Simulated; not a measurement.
## From PBE to G0W0: SiS2 (1T monolayer)

Aim: the quasiparticle gap of SiS2 (1T monolayer), starting from PBE.

Calculated with an electronic-structure code; PBE, then G0W0 on it, plane waves, PAW.

This is a report of a sequence of runs, with most program output left out.

In doubt: masses and optical values from hybrid runs of this build are listed as unsure (in some of the runs), which bears on the screening that GW takes from such a start.

### Step 1. Starting point

The cell holds 3 atoms: 1 Si and 2 S. Cell: a = 3.301 Å, b = 3.301 Å, c = 28.500 Å, α = 90.0°, β = 90.0°, γ = 120.0°. Vacuum lies along c.

The structure was relaxed with PBE. The runs that relaxed it are not among those shown. The Coulomb interaction is cut off across the vacuum.

### Step 2. Bands along the symmetry lines

Levels along a band path and on the mesh show where this functional puts the band edges.

This step: DFT, PBE, plane waves, PAW; PAW set soft_1.

The input, input.yaml:

```yaml
crystal:
  lattice:
    - [3.3007335423, 0.0, 0.0]
    - [-1.6503667711, 2.8585190987, 0.0]
    - [0.0, 0.0, 28.5]
  atoms:
    - { symbol: Si, position: [0.0, 0.0, 0.5] }
    - { symbol: S, position: [0.3333333333, 0.6666666667, 0.5464422457] }
    - { symbol: S, position: [0.6666666667, 0.3333333333, 0.4535577543] }
  periodic: [true, true, false]
kpoints:
  mp_grid: { grid: [6, 6, 1] }
  band_path:
    path:
      - [0, 0, 0]
      - [0.5, 0, 0]
      - [0.3333333333333, 0.3333333333333, 0]
      - [0, 0, 0]
    npoints: 10
hamiltonian:
  xc: pbe
  pseudopotentials: { kind: paw, paw: { folder: soft_1 } }
scf:
  occupations: { method: fermi_dirac, width: 0.02 }
  n_extra_bands: 5
output:
  eigenvalues: true
  write_density: true
  write_potential: true
  elf: true
  volumetric_format: npy
```

On the command line:

```
dft run input.yaml --threads 4 --pin off --max-ram 17510MiB --backend cpu --events-out ev --progress --plain --runs-dir out
```

The job ended after 1.6 s (4 threads of Arm Neoverse V1, shared host; peak memory 0.43 GiB; 5.5 s of CPU time).

This step gave:

```yaml
filled_bands: 8
gap: 1.394 eV
valence_top_at: k = (0.150, 0.000, 0.000)
conduction_bottom_at: M
least_direct_gap: 1.984 eV
cell_height: 28.5 Å
thickness_between_outer_atoms: 2.647 Å
ionisation_potential_top_face: 6.469 eV
electron_affinity_top_face: 5.075 eV
```

Over mesh and path the gap is 1.394 eV, from k = (0.150, 0.000, 0.000) to k = (0.500, 0.000, 0.000). The least direct gap found is 1.984 eV, at k = (0.500, 0.000, 0.000). On the 6×6×1 mesh alone the same run gives 1.406 eV, so that mesh misses an edge of PBE: 1.406 − 1.394 = +0.012 eV. The program's warnings for this run: xc potential rough in thin density.

The electronic bands at the labelled points (eV, zero at the top of the highest nominally filled band; v1 is the highest filled band, c1 the lowest empty one):

```
  point     v4     v3     v2     v1    c1    c2    c3    c4
      Γ  -0.44  -0.44  -0.38  -0.38  3.83  4.53  5.19  5.19
halfway  -2.46  -2.16  -0.85  -0.17  2.84  5.56  6.16  6.54
      M  -2.95  -2.51  -1.02  -0.59  1.39  5.13  5.39  6.57
halfway  -4.22  -2.99  -1.23  -0.83  2.74  5.96  6.50  6.54
      K  -4.78  -4.30  -1.02  -1.02  3.16  6.55  6.55  7.84
halfway  -3.71  -1.69  -1.37  -0.51  3.66  5.59  6.40  6.85
      Γ  -0.44  -0.44  -0.38  -0.38  3.83  4.53  5.19  5.19
```

ELF in the ca plane at fractional y = 0.000, with atoms of Si within 0.2 Å of it. It is the smooth field of the valence electrons, not physical close to the nuclei.

Ten even steps from '0' (0.00) to '9' (0.77), each cell a mean:
```
00000000000000000001255334531000000000000000
00000000000000000123578557864210000000000000
00000000000000002467888657888753100000000000
00000000000000024799997435899986310000000000
00000000000000025899996325899996310000000000
00000000000000013689997546899874200000000000
00000000000000001245788658876431000000000000
00000000000000000011366446742100000000000000
00000000000000000000243443431000000000000000
```
Columns run along c (16.0 Å, from fractional 0.20 to 0.76 of the cell), rows up along a (3.3 Å). Atoms in or near the plane, at fractional coordinates: Si at (0.50, 0.00).

Valence density in the ca plane at fractional y = 0.000, with atoms of Si within 0.2 Å of it. It is the smooth field of the valence electrons, not physical close to the nuclei.

Ten even steps from '0' (0.00 e/Å³) to '9' (0.51 e/Å³), each cell a mean:
```
00000000000000000001356435632100000000000000
00000000000000000012467667753100000000000000
00000000000000000124677666775310000000000000
00000000000000000137986445898520000000000000
00000000000000000147996445898520000000000000
00000000000000000135886556786420000000000000
00000000000000000013567667764210000000000000
00000000000000000011357546642100000000000000
00000000000000000001255324531000000000000000
```
Columns run along c (16.0 Å, from fractional 0.20 to 0.76 of the cell), rows up along a (3.3 Å). Atoms in or near the plane, at fractional coordinates: Si at (0.50, 0.00).

### Step 3. The quasiparticle correction

G0W0 replaces the xc potential by a self-energy built once from the orbitals of the start. Levels are corrected in the window of bands that the input names, at points of the mesh.

This step: G0W0 on PBE, plane waves, PAW; PAW set soft_1.

input.yaml, the sections that differ from step 2:

```yaml
kpoints:
  mp_grid: { grid: [6, 6, 1] }
scf:
  occupations: { method: fixed }
  convergence: { dr2_threshold: 1.0e-10 }
gw:
  n_empty_bands: 521
  ecut_chi: 90.0
  qp_bands: [v2, c2]
  qp_kpoints: band_edges
  screening: { model: contour_deformation }
# crystal, hamiltonian: as in step 2
# output: removed
```

The job ended after 2.4 min (4 threads; peak memory 2.8 GiB; 9.5 min of CPU time).

This step gave:

```
bands summed                                    : 529
plane waves in the screening matrix             : 555
q-points in the mesh                            : 36
G0W0 gap over the corrected points              : 2.886 eV
k of the valence top                            : 0, 0.1667, 0
k of the conduction bottom                      : 0, -0.5, 0
starting gap on the mesh                        : 1.406 eV
Z at the valence top                            : 0.7589
Z at the conduction bottom                      : 0.7810
least direct G0W0 gap over the corrected points : 3.501 eV
```

Over 6 of 7 irreducible mesh points the G0W0 gap is 2.886 eV, from k = (0.000, 0.167, 0.000) to k = (0.000, -0.500, 0.000). The PBE gap of this run on the mesh is 1.406 eV. The two states that bound the G0W0 gap lie that far apart at the start, so the correction of the gap is 2.886 − 1.406 = +1.480 eV.

Labels follow the order of the start: v1 is the top filled band, c1 the lowest empty one; levels that stay degenerate share a row, the window can cut a multiplet, doubted levels are not marked in this list, bands outside the window were not corrected, and the list may be a part of the corrected levels. Levels before and after the correction, in eV, zero at the valence-band top of each column:

|  | conduction bottom | valence top |
| --- | --- | --- |
| Kohn-Sham | 1.41 | 0.00 |
| G0W0 | 2.89 | 0.00 |

```csv
,level,occupation,energy (eV)
Kohn-Sham,(0 0.167 0) v2,2,-0.937
Kohn-Sham,(0 0.167 0) v1,2,0.000
Kohn-Sham,(0 0.167 0) c1,0,3.668
Kohn-Sham,(0 0.167 0) c2,0,5.449
Kohn-Sham,(0 -0.5 0) v2,2,-1.008
Kohn-Sham,(0 -0.5 0) v1,2,-0.578
Kohn-Sham,(0 -0.5 0) c1,0,1.406
Kohn-Sham,(0 -0.5 0) c2,0,5.144
G0W0,(0 0.167 0) v2,2,-1.154
G0W0,(0 0.167 0) v1,2,0.000
G0W0,(0 0.167 0) c1,0,5.271
G0W0,(0 0.167 0) c2,0,6.908
G0W0,(0 -0.5 0) v2,2,-1.170
G0W0,(0 -0.5 0) v1,2,-0.616
G0W0,(0 -0.5 0) c1,0,2.886
G0W0,(0 -0.5 0) c2,0,6.661
```

The parts of the quasiparticle energy for the two states that bound the G0W0 gap, in eV on the run's own scale (QP = start + Σx + Σc − Vxc, with Σc at the quasiparticle energy):

| edge | k | band | start | Σx | Σc | Vxc | Z | QP |
| --- | --- | --- | --- | --- | --- | --- | --- | --- |
| valence top | (0.000, 0.167, 0.000) | 8 | −6.481 | −18.344 | 1.611 | −16.002 | 0.759 | −7.212 |
| conduction bottom | (0.000, -0.500, 0.000) | 9 | −5.075 | −9.087 | −3.262 | −13.098 | 0.781 | −4.326 |

### Step 4. Spin-orbit coupling

This run has two-component orbitals with spin-orbit coupling.

This step: DFT, PBE with spin-orbit coupling, plane waves, PAW; PAW set soft_1.

The input, input.yaml:

```yaml
crystal:
  lattice:
    - [3.3007335423, 0.0, 0.0]
    - [-1.6503667711, 2.8585190987, 0.0]
    - [0.0, 0.0, 28.5]
  atoms:
    - { symbol: Si, position: [0.0, 0.0, 0.5] }
    - { symbol: S, position: [0.3333333333, 0.6666666667, 0.5464422457] }
    - { symbol: S, position: [0.6666666667, 0.3333333333, 0.4535577543] }
  periodic: [true, true, false]
kpoints:
  mp_grid: { grid: [9, 9, 1] }
  band_path:
    path:
      - [0, 0, 0]
      - [0.5, 0, 0]
      - [0.3333333333333, 0.3333333333333, 0]
      - [0, 0, 0]
    npoints: 10
hamiltonian:
  xc: pbe
  pseudopotentials: { kind: paw_fr, paw: { folder: soft_1 } }
scf:
  occupations: { method: fixed }
  n_extra_bands: 10
magnetization:
  noncollinear: true
  spin_orbit: true
output:
  eigenvalues: true
```

Elapsed: 15 s, on 4 threads; peak memory 0.86 GiB.

This step gave:

| Property | Result |
| --- | --- |
| filled bands | 16 |
| gap | 1.395 eV |
| valence top at | k = (0.150, 0.000, 0.000) |
| conduction bottom at | M |
| least direct gap | 1.984 eV |
| cell height | 28.5 Å |
| thickness between outer atoms | 2.647 Å |
| ionisation potential (top face) | 6.475 eV |
| electron affinity (top face) | 5.079 eV |

Over mesh and path the gap is 1.395 eV, from k = (0.150, 0.000, 0.000) to k = (0.500, 0.000, 0.000). The least direct gap found is 1.984 eV, at k = (0.500, 0.000, 0.000). On the 9×9×1 mesh alone the same run gives 1.494 eV, so that mesh misses an edge of PBE+SOC: 1.494 − 1.395 = +0.099 eV. PBE+SOC against PBE: 1.395 − 1.394 = +0.001 eV. The runs also differ in mesh (6×6×1 and 9×9×1), so how much of this comes from spin-orbit coupling alone is not known.

### Step 5. The runs together

Each gap is the least one over the points named; times are wall times on shared hosts, not benchmarks. A G0W0 time includes the run's own self-consistent start. Rows marked * are further runs, not shown as steps, whose inputs differ from the G0W0 step on the same start in the columns given; solver thresholds can differ too. Symmetry makes (0.500, 0.000, 0.000) and (0.000, -0.500, 0.000) one point.

```
    level   mesh       files, cutoff  bands summed, screening                           points  gap (eV)            valence top       conduction bottom  least direct gap (eV)     time
      PBE  6×6×1  soft_1 PAW, 420 eV                        -                    mesh and path     1.394  (0.150, 0.000, 0.000)   (0.500, 0.000, 0.000)                  1.984    1.6 s
  PBE+SOC  9×9×1  soft_1 PAW, 420 eV                        -                    mesh and path     1.395  (0.150, 0.000, 0.000)   (0.500, 0.000, 0.000)                  1.984     15 s
G0W0@PBE*  6×6×1  soft_1 PAW, 420 eV                93, 27 eV   6 of 7 irreducible mesh points     2.697  (0.000, 0.167, 0.000)  (0.000, -0.500, 0.000)                  3.358    9.1 s
G0W0@PBE*  6×6×1  soft_1 PAW, 420 eV               250, 54 eV   6 of 7 irreducible mesh points     2.766  (0.000, 0.167, 0.000)  (0.000, -0.500, 0.000)                  3.405     34 s
 G0W0@PBE  6×6×1  soft_1 PAW, 420 eV               529, 90 eV   6 of 7 irreducible mesh points     2.886  (0.000, 0.167, 0.000)  (0.000, -0.500, 0.000)                  3.501  2.4 min
G0W0@PBE*  6×6×1  soft_1 PAW, 420 eV              965, 135 eV   6 of 7 irreducible mesh points     2.970  (0.000, 0.167, 0.000)  (0.000, -0.500, 0.000)                  3.572   10 min
G0W0@PBE*  9×9×1  soft_1 PAW, 420 eV               250, 54 eV  9 of 12 irreducible mesh points     2.893  (0.000, 0.111, 0.000)   (0.000, 0.444, 0.000)                  3.507     82 s
G0W0@PBE*  3×3×1  soft_1 PAW, 420 eV               250, 54 eV   2 of 3 irreducible mesh points     3.514  (0.000, 0.333, 0.000)   (0.000, 0.333, 0.000)                  3.514    8.2 s
```

### Step 6. Outcome

```
PBE gap over mesh and path                       : 1.394 eV, from k = (0.150, 0.000, 0.000) to k = (0.500, 0.000, 0.000)
G0W0@PBE gap over 6 of 7 irreducible mesh points : 2.886 eV, from k = (0.000, 0.167, 0.000) to k = (0.000, -0.500, 0.000)
PBE+SOC gap over mesh and path                   : 1.395 eV
GW settings                                      : 6×6×1 mesh, 521 empty bands, screening to 90 eV, PAW set soft_1 files
known limits                                     : finite bands, screening cutoff and k mesh; no spin-orbit coupling in G0W0; screening cutoff under 40 eV in some runs; crude mesh
```

Over 6 of 7 irreducible mesh points the G0W0 gap is 2.886 eV, from k = (0.000, 0.167, 0.000) to k = (0.000, -0.500, 0.000). The PBE gap of this run on the mesh is 1.406 eV. The two states that bound the G0W0 gap lie that far apart at the start, so the correction of the gap is 2.886 − 1.406 = +1.480 eV. The valence state moves by −7.212 − (−6.481) = −0.731 eV and the conduction state by −4.326 − (−5.075) = +0.749 eV, on the run's own scale; with 93 bands the edge states move by −0.122 and +1.170 eV, so the split between the edges depends on the bands and cutoff. Over mesh and path, PBE puts the valence top at k = (0.150, 0.000, 0.000), where no G0W0 correction was computed. The G0W0 gap over the whole zone is therefore not known from this run; at its settings it can only be equal to or under the 2.886 eV found, and no correction is carried over from another point. For the start itself the gap is 1.394 eV over mesh and path and 1.406 eV on the mesh of the G0W0 run. From 93 bands and 27 eV to 965 bands and 135 eV the gap moves by 2.970 − 2.697 = +0.273 eV (rung by rung 2.697, 2.766, 2.886, 2.970 eV); bands and screening cutoff rise together, so their parts are not told apart. A line in one over the bands through the two highest rungs gives 2.970 + (2.970 − 2.886) × 529 / (965 − 529) = 3.072 eV, and through the pair below 2.886 + (2.886 − 2.766) × 250 / (529 − 250) = 2.994 eV. The two differ by 0.078 eV, not under the 0.030 eV asked, so the law does not hold well over these rungs and the limit is not known. With the 9×9×1 mesh in place of the 6×6×1 mesh and all else as in the G0W0@PBE row with 250 bands, the gap differs by 2.893 − 2.766 = +0.127 eV, and that of the start by 1.494 − 1.406 = +0.088 eV; an edge lies at another k point, so this need not be the shift of one pair of states. With the 3×3×1 mesh in place of the 6×6×1 mesh and all else as in the G0W0@PBE row with 250 bands, the gap differs by 3.514 − 2.766 = +0.748 eV, and that of the start by 2.455 − 1.406 = +1.049 eV; an edge lies at another k point, so this need not be the shift of one pair of states. G0W0 on other starts in this series, not shown as steps and not all at these settings: 3.236 eV on HSE06 (6×6×1, soft_1 PAW, 250 bands, 54 eV). PBE+SOC against PBE: 1.395 − 1.394 = +0.001 eV. The runs also differ in mesh (6×6×1 and 9×9×1), so how much of this comes from spin-orbit coupling alone is not known. What spin-orbit coupling does to the G0W0 levels was not computed, so no sum with the G0W0 gap is formed. The G0W0 runs are scalar-relativistic. G0W0 is shown with one set of atomic data (soft_1 PAW), so the error from the files is not known here. A screening cutoff under 40 eV is crude: G0W0@PBE with 93 bands at 27 eV. The 3×3×1 mesh is crude for this cell: the images of its supercell lie only 10 Å apart.

[Paths, hosts, dates, memory and timing lines, banners, echoed tables and standing remarks are left out of the program output.]

[Logs are printed without paths, hosts, clocks, repeated set-up lines and the standing remarks that a program may print on its own settings, such as how far it seeks lower states.]

[Runs of the session that timed out or met a known fault of the program may be left out.]

[Cells called generated may have been cut or substituted from an entry of the Crystallography Open Database or the Materials Project.]

[Hosts, paths, dates, database ids (printed as entryN), source tags and the programs' standing remarks are cut or masked in the printed files.]
